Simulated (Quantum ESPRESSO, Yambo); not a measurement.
# PdS2 (1T monolayer): a self-consistent loop beyond G0W0, cycle by cycle, part 2 of 2

Aim: iterate the self-energy on PdS2 (1T monolayer) and follow the gap from cycle to cycle.

Quantum ESPRESSO 7.5 and Yambo 5.3.0; PBE and many-body steps on it, plane waves. Known limits of the many-body steps: not at the basis limit; no spin polarisation; d states lean on the start; no spin-orbit coupling.

So far. Step 5 (evGW0, cycle 1): Against G0W0 in Yambo (6×6×1 mesh, 91 bands, screening to 108.8 eV, Godby-Needs plasmon pole), the gap moves by +0.180 eV. Step 6 (evGW0, cycle 2): Against the cycle before, the gap moves by +0.027 eV.

In doubt: a PseudoDojo file used here is known to give poor structures and forces, which bears on pressures, cells, forces and phonons.

## (7) evGW0, cycle 3

Level of this step: evGW0 on PBE, plane waves, norm-conserving pseudopotentials (Yambo).

File gw4.in:

```
HF_and_locXC
gw0
dyson
ppa
em1d
rim_cut
rim_w
RandQpts= 3000000
RandGvec= 100 RL
CUTGeo= "slab z"
RandGvecW= 9 RL
EXXRLvcs= 74 Ry
VXCRLvcs= 296 Ry
Chimod= "HARTREE"
% BndsRnXp
 1 | 91 |
%
NGsBlkXp= 8 Ry
% LongDrXp
 1 | 1 | 0 |
%
% GbndRnge
 1 | 91 |
%
DysSolver= "n"
ExtendOut
PPAPntXp= 27.21138 eV
% QPkrange
 1 | 7 | 6 | 20 |
%
GfnQPdb= "E < ./gw3_fix/ndb.QP"
```

The run is started by

```bash
> OMP_NUM_THREADS=1 mpirun -n 4 yambo -F gw4.in -J gw4,gw1_W -C gw4 > gw4.log
```

The program printed:

```text
 Yambo, version 5.3.0

 [02] CORE Variables Setup
 =========================

  [... cell, symmetries and grids as in the set-up ...]

  [02.05] Energies & Occupations
  ==============================

  [X] === General ===
  [X] Electronic Temperature                        :  0.000000  0.000000 [eV K]
  [X] Bosonic    Temperature                        :  0.000000  0.000000 [eV K]
  [X] Finite Temperature mode                       : no
  [X] El. density                                   :  0.18323E+24 [cm-3]
[...]
Sx RL components                                 :  11867

  QP @ state[ 1 ] K range                          :   1   7
  QP @ state[ 1 ] b range                          :   6  20
  GF energies kind                                 : Perdew, Burke & Ernzerhof(X)+Perdew, Burke & Ernzerhof(C)+ E < ./gw1/ndb.QP + @E Fit+ E < ./gw2_fix/
  GF WF`s kind                                     : Perdew, Burke & Ernzerhof(X)+Perdew, Burke & Ernzerhof(C)
  Xs energies kind                                 : Perdew, Burke & Ernzerhof(X)+Perdew, Burke & Ernzerhof(C)
  Xs WF`s kind                                     : Perdew, Burke & Ernzerhof(X)+Perdew, Burke & Ernzerhof(C)

 [16] Game Over & Game summary
```

This step gave:

- quasiparticle gap on the mesh: 2.816 eV
- gap of the density functional on the mesh: 1.504 eV
- k of the valence top: 0, 0, 0
- k of the conduction bottom: 0, 0.1667, 0
- least direct quasiparticle gap on the computed points: 2.857 eV

Against the cycle before, the gap moves by +0.004 eV.

The program's own table gives 3.140 eV, which is too large where the input levels are shifted: this version takes Σc at the unshifted level E₀, yet steps from the shifted one. The value above is the Newton step from E₀, E₀ + Z(Σc + Σx − Vxc), rebuilt from the printed columns.

## (8) evGW, cycle 1

This step: evGW on PBE, plane waves, norm-conserving pseudopotentials.

gw5.in, as its differences from gw4.in of step 7:

```diff
@@ -30,2 +30,3 @@
 %
-GfnQPdb= "E < ./gw3_fix/ndb.QP"
+GfnQPdb= "E < ./gw1/ndb.QP"
+XfnQPdb= "E < ./gw1/ndb.QP"
```

The run is started by

```bash
> OMP_NUM_THREADS=1 mpirun -n 4 yambo -F gw5.in -J gw5 -C gw5 > gw5.log
```

The program printed:

```text
 Yambo, version 5.3.0

 [02] CORE Variables Setup
 =========================

  [... cell, symmetries and grids as in the set-up ...]

  [02.05] Energies & Occupations
  ==============================

  [X] === General ===
  [X] Electronic Temperature                        :  0.000000  0.000000 [eV K]
  [X] Bosonic    Temperature                        :  0.000000  0.000000 [eV K]
  [X] Finite Temperature mode                       : no
  [X] El. density                                   :  0.18323E+24 [cm-3]
[...]
Sx RL components                                 :  11867

  QP @ state[ 1 ] K range                          :   1   7
  QP @ state[ 1 ] b range                          :   6  20
  GF energies kind                                 : Perdew, Burke & Ernzerhof(X)+Perdew, Burke & Ernzerhof(C)+ E < ./gw1/ndb.QP + @E Fit
  GF WF`s kind                                     : Perdew, Burke & Ernzerhof(X)+Perdew, Burke & Ernzerhof(C)
  Xs energies kind                                 : Perdew, Burke & Ernzerhof(X)+Perdew, Burke & Ernzerhof(C)
  Xs WF`s kind                                     : Perdew, Burke & Ernzerhof(X)+Perdew, Burke & Ernzerhof(C)

 [18] Game Over & Game summary
```

Numbers from this step:

```
quasiparticle gap on the mesh                         : 2.945 eV
gap of the density functional on the mesh             : 1.504 eV
k of the valence top                                  : 0, 0, 0
k of the conduction bottom                            : 0, 0.1667, 0
least direct quasiparticle gap on the computed points : 2.989 eV
```

Against G0W0 in Yambo (6×6×1 mesh, 91 bands, screening to 108.8 eV, Godby-Needs plasmon pole), the gap moves by +0.340 eV.

The program's own table gives 3.199 eV, which is too large where the input levels are shifted: this version takes Σc at the unshifted level E₀, yet steps from the shifted one. The value above is the Newton step from E₀, E₀ + Z(Σc + Σx − Vxc), rebuilt from the printed columns.

## (9) evGW, cycle 2

gw6.in, as its differences from gw5.in of step 8:

```diff
@@ -30,3 +30,3 @@
 %
-GfnQPdb= "E < ./gw1/ndb.QP"
-XfnQPdb= "E < ./gw1/ndb.QP"
+GfnQPdb= "E < ./gw5_fix/ndb.QP"
+XfnQPdb= "E < ./gw5_fix/ndb.QP"
```

The run is started by

```bash
> OMP_NUM_THREADS=1 mpirun -n 4 yambo -F gw6.in -J gw6 -C gw6 > gw6.log
```

The program printed:

```text
 Yambo, version 5.3.0

 [02] CORE Variables Setup
 =========================

  [... cell, symmetries and grids as in the set-up ...]

  [02.05] Energies & Occupations
  ==============================

  [X] === General ===
  [X] Electronic Temperature                        :  0.000000  0.000000 [eV K]
  [X] Bosonic    Temperature                        :  0.000000  0.000000 [eV K]
  [X] Finite Temperature mode                       : no
  [X] El. density                                   :  0.18323E+24 [cm-3]
[...]
Sx RL components                                 :  11867

  QP @ state[ 1 ] K range                          :   1   7
  QP @ state[ 1 ] b range                          :   6  20
  GF energies kind                                 : Perdew, Burke & Ernzerhof(X)+Perdew, Burke & Ernzerhof(C)+ E < ./gw1/ndb.QP + @E Fit+ E < ./gw5_fix/
  GF WF`s kind                                     : Perdew, Burke & Ernzerhof(X)+Perdew, Burke & Ernzerhof(C)
  Xs energies kind                                 : Perdew, Burke & Ernzerhof(X)+Perdew, Burke & Ernzerhof(C)
  Xs WF`s kind                                     : Perdew, Burke & Ernzerhof(X)+Perdew, Burke & Ernzerhof(C)

 [18] Game Over & Game summary
```

Numbers from this step:

| Quantity | Value |
| --- | --- |
| quasiparticle gap on the mesh | 3.034 eV |
| gap of the density functional on the mesh | 1.504 eV |
| k of the valence top | 0, 0, 0 |
| k of the conduction bottom | 0, 0.1667, 0 |
| least direct quasiparticle gap on the computed points | 3.083 eV |

Against the cycle before, the gap moves by +0.090 eV.

The program's own table gives 3.350 eV, which is too large where the input levels are shifted: this version takes Σc at the unshifted level E₀, yet steps from the shifted one. The value above is the Newton step from E₀, E₀ + Z(Σc + Σx − Vxc), rebuilt from the printed columns.

## (10) The runs together

```tsv
run	mesh	bands	screening cutoff (eV)	DFT gap (eV)	gap on the mesh (eV)	direct (eV)
G0W0	6×6×1	91	108.8	1.504	2.605	2.649
evGW0, cycle 1	6×6×1	91	108.8	1.504	2.785	2.827
evGW0, cycle 2	6×6×1	91	108.8	1.504	2.812	2.853
evGW0, cycle 3	6×6×1	91	108.8	1.504	2.816	2.857
evGW, cycle 1	6×6×1	91	108.8	1.504	2.945	2.989
evGW, cycle 2	6×6×1	91	108.8	1.504	3.034	3.083
```

## (11) What came out

```yaml
g0w0: 2.605 eV
evgw0_cycle_1: 2.785 eV
evgw0_cycle_2: 2.812 eV
evgw0_cycle_3: 2.816 eV
evgw_cycle_1: 2.945 eV
evgw_cycle_2: 3.034 eV
known_limits: not at the basis limit; no spin polarisation; d states lean on the start; no spin-orbit coupling
```

**Reading.** evGW0 ends at 2.82 eV, +0.21 eV from G0W0, after 3 cycles; the last moved the gap by 0.004 eV. evGW ends at 3.03 eV, +0.43 eV from G0W0, after 2 cycles; the last moved the gap by 0.090 eV, so the loop had not settled. Bands and cutoff are finite, so the gap is not at the basis limit. The miss can reach some tenths of an eV and take either sign; the mesh is an error of its own. A denser mesh or path gives a starting gap of 1.24 eV: the GW mesh misses a band edge, so its gaps are not the fundamental one. The runs have no spin polarisation. For a closed low-spin shell that is the natural state; where a d or f shell is open it is a constraint, and the gap is then not the crystal's own. With d states at the gap, one-shot GW leans hard on its start. The many-body steps are scalar-relativistic: spin-orbit coupling is not in them.

[Paths, hosts, dates, memory and timing lines, banners, echoed tables and standing remarks are left out of the program output.]

[Logs are printed without paths, hosts, clocks, repeated set-up lines and the standing remarks that a program may print on its own settings, such as how far it seeks lower states.]

[Runs of the session that timed out or met a known fault of the program may be left out.]

[Hosts, paths, dates, database ids (printed as entryN), source tags and the programs' standing remarks are cut or masked in the printed files.]
